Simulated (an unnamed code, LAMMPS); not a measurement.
# Which site? Al in place of Ti in glassy 79TiO2-21SiO2 (mol %) (99 atoms), part 2 of 3

At which site of glassy 79TiO2-21SiO2 (mol %) (99 atoms) does Al in place of Ti cost least, and what about the site decides it?

unnamed code; Kohn-Sham DFT, LDA, PAW (set soft_1), plane waves.

The cell: 26 Ti, 7 Si and 66 O. The quench rate of 50 K/ps is orders of magnitude faster than experiment. The starting topology of bonds comes from the classical model. Sampling is at Γ alone, for a cell whose shortest periodic width is 11 Å.

So far. Step 2 (Single point at the start): The r.m.s. force at the start is 0.98 eV/Å. Step 3 (Relaxation): The relaxation converged after 20 steps, 6.78 eV below its start, with a largest force component of 0.011 eV/Å.

### Step 5. Al on a site of Ti, site Ti7

The site has 4 bonded neighbours (O4) at 1.82 Å on average, by cutoffs that count no bonds between two metal atoms or like ions. The change is made in the relaxed cell and the atoms are relaxed again, with spin allowed.

input.yaml

```yaml
crystal:
  lattice:
    - [11.37601, 0.0, 0.0]
    - [0.0, 11.37601, 0.0]
    - [0.0, 0.0, 11.37601]
  atoms:
    [... atom lines 1 to 3 left out ...]
    - { symbol: Ti, position: [0.21261, 0.3616, 0.33085] }
    - { symbol: Ti, position: [0.11551, 0.62817, 0.35893] }
    - { symbol: Ti, position: [0.55079, 0.22905, 0.47382] }
    - { symbol: Al, position: [0.29363, 0.79724, 0.39431], spin: 0.6 }
    - { symbol: Ti, position: [0.45178, 0.95341, 0.88857] }
    - { symbol: Ti, position: [0.6928, 0.95307, 0.46588] }
    - { symbol: Ti, position: [0.96687, 0.85379, 0.39942] }
    [... atom lines 11 to 99 left out ...]
magnetization:
  spin_polarized: true
kpoints:
  mp_grid: { grid: [1, 1, 1] }
hamiltonian:
  xc: lda
  pseudopotentials: { kind: paw, paw: { folder: soft_1 }, xc_functional: pbe }
scf:
  occupations: { method: fermi_dirac, width: 0.025 }
  lower_state_search: "off"
output:
  forces: true
  eigenvalues: true
relax:
  f_tol: 0.05
  max_steps: 90
```

Launch:

```
$ dft run input.yaml --threads 4 --pin off --max-ram 8192MiB --backend cpu --events-out ev --progress --plain --runs-dir out
```

Numbers of over 12 decimals in the logs are rounded to 6 here.

Log:

```text
[...]
Crystal: 99 atoms, lattice volume = 1472.210 Å³
Basis set: ecut = 420 eV, 28671 PW (Γ)
Bands: 464, of which v1, the nominal top of the filled ones, is band 364 counted from 1 (363 counted from 0)
Symmetry: 1 space group operations
[...]
k-points: 1
[...]
Starting moments: Σ|m| = 3 μB on 5 of 99 sites
[...]
SCF iter   1: F=—  HF=-102834.065326 eV  |F-HF|=—  |Δ(HF+E_count)|=         —  Δρ=4.47e-2 (↑3.98e-2 ↓4.47e-2)  dr2=2.62e2  dr2_m=1.57e0  M=1.898 μB ∫|m|=2.501 μB  β_m=0.30  ethr=3.10e-3  ⟨swp⟩=6.0  Hψ=3216  notcnv=0  defer=134
[...]
spin=Collinear: Resta preconditioning applied to the charge; magnetization (m = ρ↑ − ρ↓) channel mixes plain (no charge-response kernel on spin).
SCF iter   2: F=—  HF=-102812.877470 eV  |F-HF|=—  |Δ(HF+E_count)|=    2.12e1  Δρ=3.13e-2 (↑2.62e-2 ↓3.13e-2)  dr2=6.31e1  dr2_m=9.42e-1  M=0.999 μB ∫|m|=1.418 μB  β_m=0.30  ethr=3.10e-3  ⟨swp⟩=3.0  Hψ=1810  notcnv=0  defer=152
SCF iter   3: F=—  HF=-102802.933860 eV  |F-HF|=—  |Δ(HF+E_count)|=    9.94e0  Δρ=1.82e-2 (↑1.66e-2 ↓1.82e-2)  dr2=2.76e1  dr2_m=2.97e-1  M=0.967 μB ∫|m|=1.278 μB  β_m=0.30  ethr=3.10e-3  ⟨swp⟩=2.0  Hψ=1626  notcnv=0  defer=188
[...]
SCF iter   9: F=—  HF=-102794.841237 eV  |F-HF|=—  |Δ(HF+E_count)|=   1.03e-2  Δρ=2.09e-3 (↑1.40e-3 ↓2.09e-3)  dr2=8.11e-2  dr2_m=2.85e-2  M=0.994 μB ∫|m|=1.185 μB  β_m=0.30  ethr=2.76e-5  ⟨swp⟩=2.0  Hψ=1140  notcnv=0  defer=192
[...]
spin-set hold released at iteration 9 (site moments contracting): the magnetisation degrees of freedom join the quasi-Newton model from the next iteration; the mixer history was flushed
SCF iter  10: F=—  HF=-102794.848871 eV  |F-HF|=—  |Δ(HF+E_count)|=   7.63e-3  Δρ=1.29e-3 (↑1.16e-3 ↓1.29e-3)  dr2=6.93e-2  dr2_m=8.40e-3  M=0.989 μB ∫|m|=1.170 μB  β_m=0.35  ethr=1.12e-5  ⟨swp⟩=2.0  Hψ=1165  notcnv=0  defer=192
SCF iter  11: F=—  HF=-102794.859302 eV  |F-HF|=—  |Δ(HF+E_count)|=   1.04e-2  Δρ=2.60e-3 (↑7.64e-4 ↓2.60e-3)  dr2=1.48e-1  dr2_m=2.79e-2  M=0.994 μB ∫|m|=1.183 μB  β_m=0.09  ethr=9.53e-6  ⟨swp⟩=2.0  Hψ=1222  notcnv=0  defer=192  recentre
[...]
SCF iter  20: F=-102794.867984 eV  HF=-102794.867991 eV  |F-HF|=7.09e-6  |Δ(HF+E_count)|=   2.59e-6  Δρ=1.73e-5 (↑7.43e-6 ↓1.73e-5)  dr2=1.16e-5  dr2_m=5.62e-7  M=0.985 μB ∫|m|=1.154 μB  β_m=0.55  ethr=1.68e-9  ⟨swp⟩=2.0  Hψ=2866  notcnv=0
SCF iter  21: F=-102794.867988 eV  HF=-102794.867992 eV  |F-HF|=3.67e-6  |Δ(HF+E_count)|=   4.52e-7  Δρ=1.34e-5 (↑4.55e-6 ↓1.34e-5)  dr2=5.52e-6  dr2_m=4.11e-7  M=0.985 μB ∫|m|=1.154 μB  ethr=1.59e-9  ⟨swp⟩=2.0  Hψ=2653  notcnv=0
SCF 1 converged in 21 iterations: F = -102794.867988 eV  dr2 = 5.52e-6
[...]
relax step   1: F+E_penalty+E_count = -102794.86798784 eV  Δ(F+E_penalty+E_count) = +0.000e0 eV  max|allowed force component| = 7.882e-1 eV/Å  Δτ_max = 0.0000 Å  (21 SCF iters, dr2 threshold 6.25e-5 eV, accepted)
[... from here on, the SCF cycles and remarks between the steps are left out ...]
relax step   2: F+E_penalty+E_count = -102795.00215257 eV  Δ(F+E_penalty+E_count) = -1.342e-1 eV  max|allowed force component| = 6.515e-1 eV/Å  Δτ_max = 0.0332 Å  (10 SCF iters, dr2 threshold 3.88e-5 eV, accepted)
relax step   3: F+E_penalty+E_count = -102795.10549066 eV  Δ(F+E_penalty+E_count) = -1.033e-1 eV  max|allowed force component| = 2.829e-1 eV/Å  Δτ_max = 0.0670 Å  (11 SCF iters, dr2 threshold 2.65e-5 eV, accepted)
relax step   4: F+E_penalty+E_count = -102795.11773388 eV  Δ(F+E_penalty+E_count) = -1.224e-2 eV  max|allowed force component| = 1.127e-1 eV/Å  Δτ_max = 0.0141 Å  (8 SCF iters, dr2 threshold 1.51e-5 eV, accepted)
relax step   5: F+E_penalty+E_count = -102795.13134392 eV  Δ(F+E_penalty+E_count) = -1.361e-2 eV  max|allowed force component| = 1.469e-1 eV/Å  Δτ_max = 0.0345 Å  (14 SCF iters, accepted)
relax step   6: F+E_penalty+E_count = -102795.14336224 eV  Δ(F+E_penalty+E_count) = -1.202e-2 eV  max|allowed force component| = 1.927e-1 eV/Å  Δτ_max = 0.0556 Å  (10 SCF iters, dr2 threshold 3.43e-6 eV, accepted)
relax step   7: F+E_penalty+E_count = -102795.14156101 eV  Δ(F+E_penalty+E_count) = +1.801e-3 eV  max|allowed force component| = 1.668e-1 eV/Å  Δτ_max = 0.0756 Å  (7 SCF iters, dr2 threshold 3.71e-5 eV, rejected (line search))
relax step   8: F+E_penalty+E_count = -102795.15419189 eV  Δ(F+E_penalty+E_count) = -1.083e-2 eV  max|allowed force component| = 7.172e-2 eV/Å  Δτ_max = 0.0336 Å  (11 SCF iters, accepted)
relax step   9: F+E_penalty+E_count = -102795.15453076 eV  Δ(F+E_penalty+E_count) = -3.389e-4 eV  max|allowed force component| = 1.134e-1 eV/Å  Δτ_max = 0.0289 Å  (10 SCF iters, accepted)
relax step  10: F+E_penalty+E_count = -102795.12516996 eV  Δ(F+E_penalty+E_count) = +2.936e-2 eV  max|allowed force component| = 2.676e-1 eV/Å  Δτ_max = 0.0970 Å  (12 SCF iters, rejected (line search))
relax step  11: F+E_penalty+E_count = -102795.15881149 eV  Δ(F+E_penalty+E_count) = -4.281e-3 eV  max|allowed force component| = 4.322e-2 eV/Å  Δτ_max = 0.0242 Å  (11 SCF iters, accepted)
SCF converged after 11 iterations
Magnetization: 0.9995 μB (363.9997 up, 363.0003 down)
Absolute magnetization: 1.1485 μB (∫|ρ↑−ρ↓|, with the PAW one-centre terms)
[...]
Per-site moments (μB) at R_I (Å): [(-0.000403562, 0.739709), (-1.7941921128659293e-6, 0.727654), (-0.00113024, 0.726978), (-0.000196615, 0.727150), (-0.012350, [...]
Free energy (F): -102795.158811 eV
[...]
Internal energy: -102795.158580 eV  (E = F + TS)
E sigma→0 (E₀):  -102795.158696 eV
Entropy (-TS):   -0.000231 eV (-0.002 meV/atom)
Fermi energy:    3.132231 eV
[...]
Σ components = -102795.158811   (vs F -102795.158811, Δ=0.00e0)
--- Forces (eV/Å), atoms counted from 1 ---
  atom   1  Ti    -0.02086275    -0.02274189    -0.02019787
  atom   2  Ti    -0.00811743    -0.01642644     0.00654101
  atom   3  Ti    -0.01499188     0.00210858     0.00325695
  atom   4  Ti     0.00268123     0.00391508     0.00650723
[...]
atom  99  O      0.00259671    -0.02008104     0.01478941
  max |Σ_I F_I| component: 2.17e-4 eV/Å
--- Band table (eV) ---
[...]
--- Relaxed structure (11 steps of the walk, 9 accepted, 0 SCFs on fresh bases) ---
  F+E_penalty+E_count = -102795.15881149 eV   max|allowed force component| = 4.322e-2 eV/Å
  atoms:
    - { symbol: Ti, position: [0.382077, 0.491289, 0.471280] }
    - { symbol: Ti, position: [0.723533, 0.303160, 0.827074] }
    - { symbol: Ti, position: [0.343936, 0.00525961, 0.599778] }
    - { symbol: Ti, position: [0.212444, 0.363730, 0.326606] }
[...]
- { symbol: O, position: [0.497443, 0.484497, 0.144902] }
```

Elapsed: 3.9 min, on 4 threads of Intel Xeon 6975P-C (Granite Rapids), shared host; peak memory 3.5 GiB; 15 min of CPU time.

The relaxation converged after 11 steps, 0.291 eV below its start, with a largest force component of 0.043 eV/Å.

A closer look about the Al atom, after relaxation: 10 atoms, nearest first, numbered in the order of the input, with positions taken from that point.

```
atom      x      y      z  distance (Å)  bonds  moment (μB)
 Al7   0.00   0.00   0.00          0.00      4         0.00
 O41   0.73   0.62  -1.42          1.72      2         0.00
 O71   0.47   0.93   1.40          1.74      2         0.04
 O64  -1.81   0.08  -0.07          1.81      3         0.40
 O60  -0.24  -1.80   0.26          1.83      3         0.00
 O67  -1.74  -1.03  -1.96          2.81      2         0.27
 Ti5  -2.03  -1.95  -0.25          2.82      6        -0.01
 O47   2.18  -2.14   1.06          3.23      2         0.00
Si31   1.75   1.00  -2.60          3.29      4         0.00
 Ti3   0.52   2.37   2.40          3.42      4         0.00
```

The column of bonds counts only the pairs O-Ti within 2.64 Å, O-Si within 2.08 Å, O-Al within 2.23 Å; other neighbours, such as metal atoms beside each other in a compound, aren't counted, and periodic images can show an atom twice.

The largest move is 0.24 Å, by O67.

### Step 6. Al on a site of Ti, site Ti21

The site has 6 bonded neighbours (O6) at 1.99 Å on average. 

Input and log are left out; they have the form of those shown for this kind of step.

Wall time 3.9 min (4 threads of Intel Xeon 6975P-C (Granite Rapids), shared host); peak memory 3.5 GiB.

The relaxation converged after 11 steps, 0.242 eV below its start, with a largest force component of 0.034 eV/Å.

Local excerpt of 12 atoms (numbers count through the whole input) about the Al atom, after relaxation; x, y, z are measured from there.

```
atom      x      y      z  distance (Å)  bonds  moment (μB)
Al21   0.00   0.00   0.00          0.00      6         0.00
 O97  -0.96  -1.52  -0.23          1.81      2         0.13
 O40   1.26   1.37  -0.16          1.87      2         0.21
 O56   1.20  -0.74  -1.24          1.88      2         0.36
 O86   0.24  -0.53   1.88          1.97      3         0.01
 O37  -1.10   1.06  -1.34          2.04      3         0.00
 O88  -1.11   1.35   1.07          2.05      3         0.01
Ti17  -1.93   2.42  -0.21          3.10      5         0.00
 Ti6  -0.74   1.00   2.87          3.13      5         0.00
Si27  -1.38   0.93  -2.95          3.39      4         0.00
Ti24   2.63   1.77  -1.23          3.40      4        -0.01
Si31  -1.84  -2.78  -0.67          3.40      4         0.00
```

The column of bonds counts only the pairs O-Ti within 2.64 Å, O-Si within 2.02 Å, O-Al within 2.48 Å; other neighbours, such as metal atoms beside each other in a compound, aren't counted, and periodic images can show an atom twice.

The largest move is 0.25 Å, by O40.

### Step 7. Al on a site of Ti, site Ti12

The site has 4 bonded neighbours (O4) at 1.79 Å on average. 

input.yaml, the sections that differ from step 5:

```yaml
crystal:
  lattice:
    - [11.37601, 0.0, 0.0]
    - [0.0, 11.37601, 0.0]
    - [0.0, 0.0, 11.37601]
  atoms:
    [... atom lines 1 to 8 left out ...]
    - { symbol: Ti, position: [0.6928, 0.95307, 0.46588] }
    - { symbol: Ti, position: [0.96687, 0.85379, 0.39942] }
    - { symbol: Ti, position: [0.0258, 0.47967, 0.99617] }
    - { symbol: Al, position: [0.00729, 0.1467, 0.31376], spin: 0.6 }
    - { symbol: Ti, position: [0.11379, 0.37506, 0.61647] }
    - { symbol: Ti, position: [0.47588, 0.63334, 0.07325] }
    - { symbol: Ti, position: [0.22967, 0.24349, 0.03854] }
    [... atom lines 16 to 99 left out ...]
# magnetization, kpoints, hamiltonian, scf, output, relax: as in step 5
```

Log:

```text
[...]
Crystal: 99 atoms, lattice volume = 1472.210 Å³
Basis set: ecut = 420 eV, 28671 PW (Γ)
Bands: 464, of which v1, the nominal top of the filled ones, is band 364 counted from 1 (363 counted from 0)
Symmetry: 1 space group operations
[...]
k-points: 1
[...]
Starting moments: Σ|m| = 3 μB on 5 of 99 sites
[...]
SCF iter   1: F=—  HF=-102835.816518 eV  |F-HF|=—  |Δ(HF+E_count)|=         —  Δρ=4.37e-2 (↑4.36e-2 ↓4.37e-2)  dr2=3.20e2  dr2_m=7.41e-1  M=0.162 μB ∫|m|=1.354 μB  β_m=0.30  ethr=3.10e-3  ⟨swp⟩=6.0  Hψ=3191  notcnv=0  defer=150
[...]
SCF iter   3: F=—  HF=-102803.014110 eV  |F-HF|=—  |Δ(HF+E_count)|=    1.07e1  Δρ=1.90e-2 (↑1.72e-2 ↓1.90e-2)  dr2=2.83e1  dr2_m=3.02e-1  M=0.809 μB ∫|m|=1.212 μB  β_m=0.30  ethr=3.10e-3  ⟨swp⟩=3.0  Hψ=1768  notcnv=0  defer=184
[...]
SCF iter   7: F=—  HF=-102794.884339 eV  |F-HF|=—  |Δ(HF+E_count)|=   1.65e-1  Δρ=4.62e-3 (↑3.32e-3 ↓4.62e-3)  dr2=9.56e-1  dr2_m=4.60e-2  M=0.961 μB ∫|m|=1.141 μB  β_m=0.30  ethr=3.00e-4  ⟨swp⟩=3.0  Hψ=1474  notcnv=0  defer=192
[...]
SCF iter   9: F=—  HF=-102794.845620 eV  |F-HF|=—  |Δ(HF+E_count)|=   1.70e-3  Δρ=4.89e-3 (↑1.81e-3 ↓4.89e-3)  dr2=8.03e-1  dr2_m=6.07e-2  M=0.935 μB ∫|m|=1.129 μB  β_m=0.25  ethr=1.27e-4  ⟨swp⟩=2.0  Hψ=1499  notcnv=0  defer=192
[...]
SCF iter  23: F=-102794.842548 eV  HF=-102794.842556 eV  |F-HF|=8.09e-6  |Δ(HF+E_count)|=   1.29e-6  Δρ=1.85e-5 (↑5.63e-6 ↓1.85e-5)  dr2=9.88e-6  dr2_m=8.17e-7  M=0.947 μB ∫|m|=1.120 μB  β_m=0.43  ethr=4.50e-10  ⟨swp⟩=1.0  Hψ=2107  notcnv=0  recentre
SCF iter  24: F=-102794.842556 eV  HF=-102794.842556 eV  |F-HF|=1.46e-7  |Δ(HF+E_count)|=   4.19e-7  Δρ=3.94e-6 (↑2.25e-6 ↓3.94e-6)  dr2=6.67e-7  dr2_m=5.30e-8  M=0.947 μB ∫|m|=1.120 μB  ethr=4.50e-10  ⟨swp⟩=1.0  Hψ=2104  notcnv=0
SCF 1 converged in 24 iterations: F = -102794.842556 eV  dr2 = 6.67e-7
[...]
relax step   1: F+E_penalty+E_count = -102794.84255569 eV  Δ(F+E_penalty+E_count) = +0.000e0 eV  max|allowed force component| = 1.109e0 eV/Å  Δτ_max = 0.0000 Å  (24 SCF iters, dr2 threshold 6.25e-5 eV, accepted)
[... from here on, the SCF cycles and remarks between the steps are left out ...]
relax step   2: F+E_penalty+E_count = -102794.99453168 eV  Δ(F+E_penalty+E_count) = -1.520e-1 eV  max|allowed force component| = 6.725e-1 eV/Å  Δτ_max = 0.0448 Å  (10 SCF iters, dr2 threshold 7.69e-5 eV, accepted)
relax step   3: F+E_penalty+E_count = -102795.10232601 eV  Δ(F+E_penalty+E_count) = -1.078e-1 eV  max|allowed force component| = 2.413e-1 eV/Å  Δτ_max = 0.0718 Å  (20 SCF iters, dr2 threshold 2.83e-5 eV, accepted)
relax step   4: F+E_penalty+E_count = -102795.12343163 eV  Δ(F+E_penalty+E_count) = -2.111e-2 eV  max|allowed force component| = 2.286e-1 eV/Å  Δτ_max = 0.0185 Å  (14 SCF iters, dr2 threshold 7.50e-6 eV, accepted)
relax step   5: F+E_penalty+E_count = -102795.15769604 eV  Δ(F+E_penalty+E_count) = -3.426e-2 eV  max|allowed force component| = 4.546e-1 eV/Å  Δτ_max = 0.0703 Å  (18 SCF iters, dr2 threshold 6.73e-6 eV, accepted)
relax step   6: F+E_penalty+E_count = -102795.16514768 eV  Δ(F+E_penalty+E_count) = -7.452e-3 eV  max|allowed force component| = 8.382e-1 eV/Å  Δτ_max = 0.2000 Å  (9 SCF iters, dr2 threshold 1.00e-4 eV, accepted)
relax step   7: F+E_penalty+E_count = -102795.23189292 eV  Δ(F+E_penalty+E_count) = -6.675e-2 eV  max|allowed force component| = 1.711e-1 eV/Å  Δτ_max = 0.0389 Å  (8 SCF iters, dr2 threshold 1.00e-4 eV, accepted)
relax step   8: F+E_penalty+E_count = -102795.25106624 eV  Δ(F+E_penalty+E_count) = -1.917e-2 eV  max|allowed force component| = 1.993e-1 eV/Å  Δτ_max = 0.0524 Å  (13 SCF iters, accepted)
relax step   9: F+E_penalty+E_count = -102795.24478499 eV  Δ(F+E_penalty+E_count) = +6.281e-3 eV  max|allowed force component| = 5.094e-1 eV/Å  Δτ_max = 0.1107 Å  (12 SCF iters, rejected (line search))
relax step  10: F+E_penalty+E_count = -102795.26963432 eV  Δ(F+E_penalty+E_count) = -1.857e-2 eV  max|allowed force component| = 1.370e-1 eV/Å  Δτ_max = 0.0508 Å  (11 SCF iters, accepted)
relax step  11: F+E_penalty+E_count = -102795.27250872 eV  Δ(F+E_penalty+E_count) = -2.874e-3 eV  max|allowed force component| = 1.232e-1 eV/Å  Δτ_max = 0.0287 Å  (7 SCF iters, dr2 threshold 8.86e-6 eV, accepted)
relax step  12: F+E_penalty+E_count = -102795.26535934 eV  Δ(F+E_penalty+E_count) = +7.149e-3 eV  max|allowed force component| = 1.225e-1 eV/Å  Δτ_max = 0.0512 Å  (8 SCF iters, dr2 threshold 7.17e-6 eV, rejected (line search))
relax step  13: F+E_penalty+E_count = -102795.27644418 eV  Δ(F+E_penalty+E_count) = -3.935e-3 eV  max|allowed force component| = 5.765e-2 eV/Å  Δτ_max = 0.0240 Å  (10 SCF iters, accepted)
relax step  14: F+E_penalty+E_count = -102795.27699270 eV  Δ(F+E_penalty+E_count) = -5.485e-4 eV  max|allowed force component| = 8.416e-2 eV/Å  Δτ_max = 0.0193 Å  (9 SCF iters, accepted)
relax step  15: F+E_penalty+E_count = -102795.27787275 eV  Δ(F+E_penalty+E_count) = -8.800e-4 eV  max|allowed force component| = 5.985e-2 eV/Å  Δτ_max = 0.0101 Å  (9 SCF iters, accepted)
relax step  16: F+E_penalty+E_count = -102795.27835658 eV  Δ(F+E_penalty+E_count) = -4.838e-4 eV  max|allowed force component| = 1.613e-2 eV/Å  Δτ_max = 0.0030 Å  (7 SCF iters, accepted)
SCF converged after 7 iterations
Magnetization: 0.9999 μB (364.0000 up, 363.0000 down)
Absolute magnetization: 1.1721 μB (∫|ρ↑−ρ↓|, with the PAW one-centre terms)
[...]
Per-site moments (μB) at R_I (Å): [(-1.160728283235684e-5, 0.733999), (0.000193149, 0.735790), (3.91809871139424e-5, 0.740942), (1.9751322010299228e-5, 0.715903), (-3.915461820603804e-5, 0.767318), [...]
Free energy (F): -102795.278357 eV
[...]
Internal energy: -102795.278326 eV  (E = F + TS)
E sigma→0 (E₀):  -102795.278341 eV
Entropy (-TS):   -0.000031 eV (-0.000 meV/atom)
Fermi energy:    3.122673 eV
[...]
Σ components = -102795.278357   (vs F -102795.278357, Δ=0.00e0)
--- Forces (eV/Å), atoms counted from 1 ---
  atom   1  Ti    -0.00005729    -0.00130766    -0.00109278
  atom   2  Ti     0.00144818    -0.00053902    -0.00072138
  atom   3  Ti     0.00072655    -0.00037533    -0.00269665
  atom   4  Ti    -0.00243080     0.00315104    -0.00161838
[...]
atom  99  O      0.00161806     0.00142034     0.00012829
  max |Σ_I F_I| component: 7.62e-5 eV/Å
--- Band table (eV) ---
[...]
--- Relaxed structure (16 steps of the walk, 14 accepted, 0 SCFs on fresh bases) ---
  F+E_penalty+E_count = -102795.27835658 eV   max|allowed force component| = 1.613e-2 eV/Å
  atoms:
    - { symbol: Ti, position: [0.379971, 0.487599, 0.473634] }
    - { symbol: Ti, position: [0.734622, 0.297320, 0.838813] }
    - { symbol: Ti, position: [0.343533, 0.012260, 0.604654] }
    - { symbol: Ti, position: [0.205649, 0.358978, 0.331687] }
[...]
- { symbol: O, position: [0.492572, 0.479115, 0.138996] }
```

Wall time 5.8 min (4 threads); peak memory 3.5 GiB; 23 min of CPU time.

The relaxation converged after 16 steps, 0.436 eV below its start, with a largest force component of 0.016 eV/Å.

Local excerpt of 10 atoms (numbers count through the whole input) about the Al atom, after relaxation; x, y, z are measured from there.

```
atom      x      y      z  distance (Å)  bonds  moment (μB)
Al12   0.00   0.00   0.00          0.00      4         0.00
 O44   0.02  -1.71   0.27          1.73      2         0.00
 O50  -1.22   0.70   1.03          1.75      2         0.00
 O70   1.48   0.85   0.42          1.76      2         0.00
 O52  -0.34   0.58  -1.63          1.76      2         0.00
Ti24  -1.62   1.54  -2.31          3.22      4        -0.01
 Ti4   2.27   2.38   0.19          3.30      5         0.00
Ti18  -1.87   2.11   1.79          3.33      4         0.00
Ti10  -0.43  -3.27   0.94          3.43      5         0.00
 O40  -3.10   1.13  -1.29          3.54      2         0.38
```

The column of bonds counts only the pairs O-Ti within 2.64 Å, O-Si within 2.02 Å, O-Al within 2.19 Å; other neighbours, such as metal atoms beside each other in a compound, aren't counted, and periodic images can show an atom twice.

The largest move is 0.33 Å, by O40.

(Continued in part 3 of 3.)

[Logs are printed without paths, hosts, clocks, repeated set-up lines and the standing remarks that a program may print on its own settings, such as how far it seeks lower states.]

[Hosts, paths, dates, database ids (printed as entryN), source tags and the programs' standing remarks are cut or masked in the printed files.]
